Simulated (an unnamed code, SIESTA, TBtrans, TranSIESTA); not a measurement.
# Green-function transport: Os chain with two N atoms in line (relaxed at zero bias, lead layers held), part 3 of 4

Aim: how much does the transmission of Os chain with two N atoms in line (relaxed at zero bias, lead layers held) hang on the level of theory, and what does each level cost? The current runs along the third cell vector; the first and last atoms are layers of the leads.

SIESTA 5.4.2, the unnamed code, TranSIESTA 5.4.2 and TBtrans 5.4.2; PBE, numerical atomic orbitals (DZP), PseudoDojo norm-conserving files converted to PSML; other levels are named step by step (the session's first sound run).

So far, transmission at the Fermi level: step 3 (the same cell by plane waves) 1.97.

### Step 6. T(E) at 0 V, case PBE, DZP

This step: PBE, numerical atomic orbitals (DZP), PseudoDojo norm-conserving files converted to PSML; open system by non-equilibrium Green functions (TBtrans 5.4.2).

With the Hamiltonian fixed, the transmission follows on an energy grid along the real axis; no further self-consistency is needed.

TBT.fdf reads:

```
TS.Voltage 0 eV
%block TBT.k
  1 0 0 0.0
  0 1 0 0.0
  0 0 1 0.0
%endblock TBT.k
%block TBT.Contour.line
  from -2.0125 eV to 2.0125 eV
  delta 0.025 eV
  method mid-rule
%endblock TBT.Contour.line
TBT.T.Bulk true
TBT.DOS.Gf true
TBT.T.Eig 3
TBT.Elecs.Eta 0.0001 eV
TBT.DOS.A true
TBT.Current.Orb true
%include DEV.fdf
```

Command:

```bash
$ OMP_NUM_THREADS=1 mpirun -n 4 tbtrans TBT.fdf > dzp.tbt0.out
```

What it wrote:

```text
[set-up: chosen lines alone; mixer, timer, moment and ruler lines and repeats of a warning are left out throughout]
                           *  WELCOME TO TBtrans  *
reinit: Reading from file TBT.fdf
reinit: System Label: DEV
tbt: Number of transport k-points = 1
tbt: Electronic temperature (reference)             =  300.0000 K
tbt: No applied bias
tbt:           >> Electrodes <<
tbt: >> Left
tbt:   Chemical shift                               =    0.000000 eV
tbt:   Electronic temperature                       =  300.000000 K
tbt:   Electrode self-energy imaginary Eta          =  0.1000E-03 eV
tbt: >> Right
tbt:   Chemical shift                               =    0.000000 eV
tbt:   Electronic temperature                       =  300.000000 K
tbt:   Electrode self-energy imaginary Eta          =  0.1000E-03 eV
ts:              >> TBtrans contour <<
 Left principal cell is perfect!
 Right principal cell is perfect!
Region (6): [A]-device
  [ 5 -- 10 ]
  [ 1 -- 4 ]
  [ 5 -- 8 ]
  [ 11 -- 14 ]
  [ 7 -- 10 ]
Region (2): [TRI] device region
tbt: Estimated file size of DEV.TBT.nc: 5.169 MB
[...]
Currents (ensure entire Fermi function window):
Left -> Right, V [V] / I [A]:  0.00000     V /  0.00000     A
Left -> Right, V [V] / P [W]:  0.00000     V /  0.00000     W
```

This step gave:

```yaml
transmission_at_the_fermi_level: 1.938
open_channels_of_the_lead: 5.997
conductance: 1.938 G₀
thermopower: -0.4060 μV/K
```

One spin. The transmission by energy, zero at the Fermi level:

```
energy (eV)  transmission
     -2.000          1.39
     -1.800          1.52
     -1.600          1.63
     -1.400          1.71
     -1.200          1.78
     -1.000          1.82
     -0.800          1.86
     -0.600          1.88
     -0.400          1.90
     -0.200          1.92
      0.000          1.94
      0.200          1.96
      0.400          1.99
      0.600          2.01
      0.800          2.04
      1.000          2.05
      1.100          2.05
      1.200          2.05
      1.400          2.03
      1.600          2.01
      1.800          1.98
      2.000          1.95
```

Mulliken DOS an atom, one spin over height of the atomic layer and energy from the Fermi level.

Ten even steps from '_' (0.11 states/eV) to '@' (2.53 states/eV), each cell a mean:
```
____________
____________
____________
____________
::________::
::..____..::
::..____..::
::..____..::
--::____::--
@@**____**@@
**%%____%%**
::@@____@@::
__%%____%%__
..**____**..
::++____++::
--==____==--
++==____==++
@@==____==@@
..::____::..
....____....
....____....
..::____::..
```
Columns: height of the atomic layer (Å) from 10.2 to 19.6 (not evenly spaced); rows upwards: energy from the Fermi level (eV) from -2 to 2.

One spin. Table of open channels of the lead by energy, zero at the Fermi level:

```csv
energy (eV),open channels of the lead
-2.000,4.00
-1.800,4.00
-1.600,4.00
-1.400,4.00
-1.200,5.99
-1.000,6.00
-0.800,6.00
-0.600,6.00
-0.400,6.00
-0.200,6.00
0.000,6.00
0.200,6.00
0.400,5.98
0.600,4.00
0.800,4.00
1.000,4.00
1.200,4.00
1.400,3.00
1.600,3.00
1.800,3.00
2.000,3.00
```

One spin; device region. Density of states, device against energy, zero at the Fermi level; read off at these points:

```
energy (eV)  density of states, device (states/eV)
      -2.00                                   2.72
      -1.90                                   2.56
      -1.80                                   2.43
      -1.70                                   2.32
      -1.60                                   2.24
      -1.50                                   2.16
      -1.40                                   2.10
      -1.30                                   2.38
      -1.27                                   10.0
      -1.20                                   7.26
      -1.10                                   5.74
      -1.00                                   5.05
      -0.90                                   4.65
      -0.80                                   4.40
      -0.70                                   4.26
      -0.60                                   4.22
      -0.50                                   4.31
      -0.40                                   4.57
      -0.30                                   5.06
      -0.20                                   5.81
      -0.10                                   6.74
       0.00                                   7.66
       0.10                                   8.40
       0.20                                   8.94
       0.28                                   9.14
       0.30                                   9.13
       0.40                                   4.43
       0.50                                   2.27
       0.60                                   2.32
       0.70                                   2.37
       0.80                                   2.44
       0.90                                   2.51
       1.00                                   2.59
       1.10                                   2.65
       1.20                                   2.53
       1.30                                   1.23
       1.40                                   1.22
       1.50                                   1.22
       1.60                                   1.23
       1.70                                   1.24
       1.80                                   1.24
       1.90                                   1.25
       2.00                                   1.26
```

Eigenchannel transmission against energy, zero at the Fermi level:

```csv
energy (eV),channel 1 = channel 2,channel 3
-2.000,0.664,0.0630
-1.900,0.698,0.0635
-1.800,0.729,0.0640
-1.700,0.758,0.0646
-1.600,0.783,0.0654
-1.500,0.805,0.0663
-1.400,0.824,0.0674
-1.300,0.840,0.0685
-1.200,0.854,0.0697
-1.100,0.865,0.0709
-1.000,0.875,0.0720
-0.900,0.884,0.0730
-0.800,0.891,0.0737
-0.700,0.897,0.0741
-0.600,0.903,0.0740
-0.500,0.908,0.0736
-0.400,0.913,0.0729
-0.300,0.918,0.0717
-0.200,0.924,0.0704
-0.100,0.929,0.0689
0.000,0.935,0.0673
0.100,0.942,0.0656
0.200,0.948,0.0640
0.300,0.955,0.0624
0.400,0.963,0.0609
0.500,0.970,0.0595
0.600,0.977,0.0582
0.700,0.984,0.0569
0.800,0.990,0.0556
0.900,0.994,0.0543
1.000,0.998,0.0528
1.100,1.000,0.0507
1.200,1.000,0.0465
1.300,0.998,0.0426
1.400,0.995,0.0453
1.500,0.990,0.0469
1.600,0.983,0.0480
1.700,0.976,0.0490
1.800,0.967,0.0499
1.900,0.958,0.0506
2.000,0.950,0.0514
```

The conductance is 1.94 G0. The largest eigenchannels at the Fermi level pass 0.94, 0.94 and 0.067. By hand: With G0 = 2e²/h = 77.48 µS, G = 1.94 × 77.48 µS = 150 µS, a resistance of 6.66 kΩ. Mott's formula S = −(π²k²T/3e) d ln T/dE has the factor 7.33 µV/K × eV at 300 K; T(−0.05 eV) = 1.933 and T(+0.05 eV) = 1.944 give a slope of 0.0554 per eV and S ≈ -0.406 µV/K, against -0.406 from the full integral. The shot noise follows from the channels: F = ΣT(1 − T)/ΣT = 0.184 / 1.94 = 0.095.

### Step 7. Self-consistent junction, 0 V, case basis SZP

This step: PBE, numerical atomic orbitals (SZP), PseudoDojo norm-conserving files converted to PSML; open system by non-equilibrium Green functions (TranSIESTA 5.4.2).

Changed here: basis SZP. A smaller basis is cheaper as a rule and a larger one more complete; the conductance shows what that is worth. The electrode was run again at this level first.

DEV.fdf reads:

```
SystemLabel DEV
NumberOfAtoms 14
NumberOfSpecies 2
%block ChemicalSpeciesLabel
  1 76 Os
  2 7 N
%endblock ChemicalSpeciesLabel
LatticeConstant 1.0 Ang
%block LatticeVectors
  9.000000 0.000000 0.000000
  0.000000 9.000000 0.000000
  0.000000 0.000000 29.848800
%endblock LatticeVectors
AtomicCoordinatesFormat Ang
%block AtomicCoordinatesAndAtomicSpecies
  4.500000 4.500000 1.140000 1
  4.500000 4.500000 3.420000 1
  4.500000 4.500000 5.700000 1
  4.500000 4.500000 7.980000 1
  4.500000 4.500000 10.208310 1
  4.500000 4.500000 12.441375 1
  4.500000 4.500000 14.323544 2
  4.500000 4.500000 15.525270 2
  4.500000 4.500000 17.407432 1
  4.500000 4.500000 19.640487 1
  4.500000 4.500000 21.868800 1
  4.500000 4.500000 24.148800 1
  4.500000 4.500000 26.428800 1
  4.500000 4.500000 28.708800 1
%endblock AtomicCoordinatesAndAtomicSpecies
XC.Functional GGA
XC.Authors PBE
PAO.BasisSize SZP
PAO.EnergyShift 0.01 Ry
PAO.SplitNorm 0.15
Mesh.Cutoff 300 Ry
ElectronicTemperature 300 K
Spin non-polarized
MaxSCFIterations 200
SCF.MustConverge true
SCF.DM.Tolerance 0.002
SCF.H.Tolerance 0.03 eV
TS.SCF.DM.Tolerance 0.0001
TS.SCF.H.Tolerance 2.205e-04 Ry
SCF.Mixer.Method Pulay
SCF.Mixer.Weight 0.1
SCF.Mixer.History 10
WriteMullikenPop 1
%block kgrid.MonkhorstPack
  1 0 0 0.0
  0 1 0 0.0
  0 0 6 0.0
%endblock kgrid.MonkhorstPack
%block TS.Elecs
  Left
  Right
%endblock TS.Elecs
%block TS.Elec.Left
  HS ELEC.TSHS
  DM-init bulk
  chemical-potential Left
  semi-inf-direction -A3
  electrode-position 1
  bulk true
  Eta 0.0001 eV
  Out-of-core true
  tbt.Out-of-core false
%endblock TS.Elec.Left
%block TS.Elec.Right
  HS ELEC.TSHS
  DM-init bulk
  chemical-potential Right
  semi-inf-direction +A3
  electrode-position end -1
  bulk true
  Eta 0.0001 eV
  Out-of-core true
  tbt.Out-of-core false
%endblock TS.Elec.Right
%block TS.ChemPots
  Left
  Right
%endblock TS.ChemPots
%block TS.ChemPot.Left
  mu V/2
  contour.eq
    begin
      C-Left
      T-Left
    end
%endblock TS.ChemPot.Left
%block TS.Contour.C-Left
  part circle
  from -110.0 eV + V/2 to -10 kT + V/2
  points 40
  method g-legendre
%endblock TS.Contour.C-Left
%block TS.Contour.T-Left
  part tail
  from prev to inf
  points 10
  method g-fermi
%endblock TS.Contour.T-Left
%block TS.ChemPot.Right
  mu -V/2
  contour.eq
    begin
      C-Right
      T-Right
    end
%endblock TS.ChemPot.Right
%block TS.Contour.C-Right
  part circle
  from -110.0 eV - V/2 to -10 kT - V/2
  points 40
  method g-legendre
%endblock TS.Contour.C-Right
%block TS.Contour.T-Right
  part tail
  from prev to inf
  points 10
  method g-fermi
%endblock TS.Contour.T-Right
TS.Elecs.Neglect.Principal true
TS.Contours.Eq.Pole 2.5 eV
%block TS.Contours.nEq
  neq
%endblock TS.Contours.nEq
%block TS.Contour.nEq.neq
  part line
  from -|V|/2 - 5 kT to |V|/2 + 5 kT
  delta 0.02 eV
  method mid-rule
%endblock TS.Contour.nEq.neq
SaveElectrostaticPotential true
DM.UseSaveDM true
SolutionMethod transiesta
TS.Voltage 0 eV
TS.SCF.dQ.Converge false
TS.Contours.nEq.Eta 0.005 eV
```

Command:

```bash
$ OMP_NUM_THREADS=1 mpirun -n 4 siesta DEV.fdf > szp.scf0.out
```

What it wrote:

```text
[...]
initatomlists: Number of atoms, orbitals, and projectors:     14   174   400
siesta: k-grid: Number of k-points = 4
ts: Voltage                                         =    0.0000 Volts
Attempting to read DM, EDM from TSDE file... Failed...
Attempting to read DM from file... Failed...
InitMesh: MESH = 96 x 96 x 320 = 2949120
[...]
iscf     Eharris(eV)        E_KS(eV)     FreeEng(eV)     dDmax    Ef(eV) dHmax(eV)
[...]
ts-scf:   13   -40937.156588   -40937.109554   -40937.109554  0.001354 -3.355168  0.060991
[...]
ts-q:    72.937    62.903     1.104    62.903     1.104  0.489E-01
ts-scf:   16   -40937.086383   -40937.085175   -40937.085175  0.000062 -3.355168  0.000863
[...]
SCF Convergence by DM+H criterion
max |DM_out - DM_in|         :     0.0000621363
max |H_out - H_in|      (eV) :     0.0008629884
     Q(TS) - Q(dev)          :     0.0489437629
SCF cycle converged after 16 iterations
Total charge                  [Q]  :    202.04894
Excess charge                [dQ]  :  4.89438E-02
siesta:         Total =  -33515.652494
siesta:         Fermi =      -3.355168
dhscf: Vacuum level (max, mean) =    0.613700    0.110111 eV
Job completed
```

The open region is not held to a fixed charge; it ends 0.049 electron over neutrality, which can shift levels. The largest force on an atom between the electrode layers and over 3 Å from them is 4.7 eV/Å.

### Step 8. Transmission at zero bias, case basis SZP

This step: PBE, numerical atomic orbitals (SZP), PseudoDojo norm-conserving files converted to PSML; open system by non-equilibrium Green functions (TBtrans 5.4.2).

TBT.fdf is that of step 6.

Command:

```bash
$ OMP_NUM_THREADS=1 mpirun -n 4 tbtrans TBT.fdf > szp.tbt0.out
```

What it wrote:

```text
[set-up: chosen lines alone; mixer, timer, moment and ruler lines and repeats of a warning are left out throughout]
                           *  WELCOME TO TBtrans  *
reinit: Reading from file TBT.fdf
reinit: System Label: DEV
tbt: Number of transport k-points = 1
tbt: Electronic temperature (reference)             =  300.0000 K
tbt: No applied bias
tbt:           >> Electrodes <<
tbt: >> Left
tbt:   Chemical shift                               =    0.000000 eV
tbt:   Electronic temperature                       =  300.000000 K
[...]
tbt:   Electronic temperature                       =  300.000000 K
tbt:   Electrode self-energy imaginary Eta          =  0.1000E-03 eV
ts:              >> TBtrans contour <<
 Left principal cell is perfect!
 Right principal cell is perfect!
Region (6): [A]-device
  [ 5 -- 10 ]
  [ 1 -- 4 ]
  [ 5 -- 8 ]
  [ 11 -- 14 ]
  [ 7 -- 10 ]
Region (2): [TRI] device region
tbt: Estimated file size of DEV.TBT.nc: 2.629 MB
[...]
Currents (ensure entire Fermi function window):
Left -> Right, V [V] / I [A]:  0.00000     V /  0.00000     A
Left -> Right, V [V] / P [W]:  0.00000     V /  0.00000     W
```

One spin. Table of transmission by energy, zero at the Fermi level:

energy (eV), transmission and a bar from the least value:
```
   -2.000       1.50 ##
   -1.900       1.57 #####
   -1.800       1.62 ########
   -1.700       1.68 ###########
   -1.600       1.72 #############
   -1.500       1.76 ###############
   -1.400       1.79 #################
   -1.300       1.82 ##################
   -1.200       1.85 ###################
   -1.100       1.87 ####################
   -1.000       1.89 #####################
   -0.900       1.90 ######################
   -0.800       1.92 #######################
   -0.700       1.93 ########################
   -0.600       1.94 ########################
   -0.500       1.95 #########################
   -0.400       1.96 #########################
   -0.300       1.97 ##########################
   -0.200       1.98 ##########################
   -0.100       1.99 ###########################
    0.000       2.00 ###########################
    0.100       2.01 ############################
    0.200       2.02 ############################
    0.300       2.03 #############################
    0.400       2.04 #############################
    0.500       2.05 ##############################
    0.600       2.05 ##############################
    0.700       2.06 ##############################
    0.800       2.05 ##############################
    0.900       2.05 #############################
    1.000       2.03 #############################
    1.100       2.01 ############################
    1.200       1.99 ###########################
    1.300       1.96 #########################
    1.400       1.91 #######################
    1.500       1.87 #####################
    1.600       1.82 ##################
    1.700       1.76 ###############
    1.800       1.69 ###########
    1.900       1.59 ######
    2.000       1.46
```

The conductance is 2.00 G0, 3.3 % over that of the case PBE, DZP. The largest eigenchannels at the Fermi level pass 0.97, 0.97 and 0.066.

### Step 9. The junction at zero bias, case functional LDA

This step: LDA, numerical atomic orbitals (DZP), PseudoDojo norm-conserving files converted to PSML; open system by non-equilibrium Green functions (TranSIESTA 5.4.2).

Changed here: functional LDA. The functional moves the levels of the channel against the Fermi level. The electrode was run again at this level first.

Changes to DEV.fdf since step 7:

```diff
@@ -30,5 +30,5 @@
 %endblock AtomicCoordinatesAndAtomicSpecies
-XC.Functional GGA
-XC.Authors PBE
-PAO.BasisSize SZP
+XC.Functional LDA
+XC.Authors PW92
+PAO.BasisSize DZP
 PAO.EnergyShift 0.01 Ry
```

Command:

```bash
$ OMP_NUM_THREADS=1 mpirun -n 4 siesta DEV.fdf > lda.scf0.out
```

What it wrote:

```text
[...]
initatomlists: Number of atoms, orbitals, and projectors:     14   254   400
siesta: k-grid: Number of k-points = 4
ts: Voltage                                         =    0.0000 Volts
Attempting to read DM, EDM from TSDE file... Failed...
Attempting to read DM from file... Failed...
InitMesh: MESH = 96 x 96 x 320 = 2949120
[...]
iscf     Eharris(eV)        E_KS(eV)     FreeEng(eV)     dDmax    Ef(eV) dHmax(eV)
[...]
ts-scf:   12   -40837.346397   -40838.300839   -40838.300839  0.007822 -4.541396  0.322097
[...]
ts-q:    73.064    62.871     1.051    62.871     1.051  0.365E-01
ts-scf:   15   -40838.160996   -40838.167786   -40838.167786  0.000056 -4.541396  0.000708
[...]
SCF Convergence by DM+H criterion
max |DM_out - DM_in|         :     0.0000563896
max |H_out - H_in|      (eV) :     0.0007080758
     Q(TS) - Q(dev)          :     0.0364758450
SCF cycle converged after 15 iterations
Total charge                  [Q]  :    202.03648
Excess charge                [dQ]  :  3.64758E-02
siesta:         Total =  -33539.419286
siesta:         Fermi =      -4.541396
dhscf: Vacuum level (max, mean) =    0.106738    0.052746 eV
Job completed
```

The open region is not held to a fixed charge; it ends 0.036 electron over neutrality, which can shift levels. The largest force on an atom between the electrode layers and over 3 Å from them is 0.38 eV/Å.

### Step 10. Transmission at zero bias, case functional LDA

This step: LDA, numerical atomic orbitals (DZP), PseudoDojo norm-conserving files converted to PSML; open system by non-equilibrium Green functions (TBtrans 5.4.2).

TBT.fdf is that of step 8.

Command:

```bash
$ OMP_NUM_THREADS=1 mpirun -n 4 tbtrans TBT.fdf > lda.tbt0.out
```

What it wrote:

```text
[set-up: chosen lines alone; mixer, timer, moment and ruler lines and repeats of a warning are left out throughout]
                           *  WELCOME TO TBtrans  *
reinit: Reading from file TBT.fdf
reinit: System Label: DEV
tbt: Number of transport k-points = 1
tbt: Electronic temperature (reference)             =  300.0000 K
tbt: No applied bias
tbt:           >> Electrodes <<
tbt: >> Left
tbt:   Chemical shift                               =    0.000000 eV
tbt:   Electronic temperature                       =  300.000000 K
[...]
tbt:   Chemical shift                               =    0.000000 eV
tbt:   Electronic temperature                       =  300.000000 K
tbt:   Electrode self-energy imaginary Eta          =  0.1000E-03 eV
ts:              >> TBtrans contour <<
 Left principal cell is perfect!
 Right principal cell is perfect!
Region (6): [A]-device
  [ 5 -- 10 ]
  [ 1 -- 4 ]
  [ 5 -- 8 ]
  [ 11 -- 14 ]
  [ 7 -- 10 ]
Region (2): [TRI] device region
tbt: Estimated file size of DEV.TBT.nc: 5.169 MB
[...]
Currents (ensure entire Fermi function window):
Left -> Right, V [V] / I [A]:  0.00000     V /  0.00000     A
Left -> Right, V [V] / P [W]:  0.00000     V /  0.00000     W
```

One spin. Transmission against energy, zero at the Fermi level:

| energy (eV) | transmission |
| --- | --- |
| -2.000 | 1.41 |
| -1.800 | 1.54 |
| -1.600 | 1.64 |
| -1.400 | 1.72 |
| -1.200 | 1.78 |
| -1.000 | 1.82 |
| -0.800 | 1.85 |
| -0.600 | 1.88 |
| -0.400 | 1.89 |
| -0.200 | 1.91 |
| 0.000 | 1.93 |
| 0.200 | 1.95 |
| 0.400 | 1.98 |
| 0.600 | 2.00 |
| 0.800 | 2.03 |
| 1.000 | 2.04 |
| 1.100 | 2.05 |
| 1.200 | 2.04 |
| 1.400 | 2.04 |
| 1.600 | 2.02 |
| 1.800 | 1.99 |
| 2.000 | 1.96 |

The conductance is 1.93 G0, within 0.5 % of that of the case PBE, DZP. The largest eigenchannels at the Fermi level pass 0.93, 0.93 and 0.063. By hand: Mott's formula S = −(π²k²T/3e) d ln T/dE has the factor 7.33 µV/K × eV at 300 K; T(−0.05 eV) = 1.925 and T(+0.05 eV) = 1.936 give a slope of 0.0536 per eV and S ≈ -0.393 µV/K, against -0.393 from the full integral.

(Continued in part 4 of 4.)

[Logs are printed without paths, hosts, clocks, repeated set-up lines and the standing remarks that a program may print on its own settings, such as how far it seeks lower states.]

[Hosts, paths, dates, database ids (printed as entryN), source tags and the programs' standing remarks are cut or masked in the printed files.]

[The hand estimate by Mott's formula is printed only where it lies within 25 % of the full integral.]
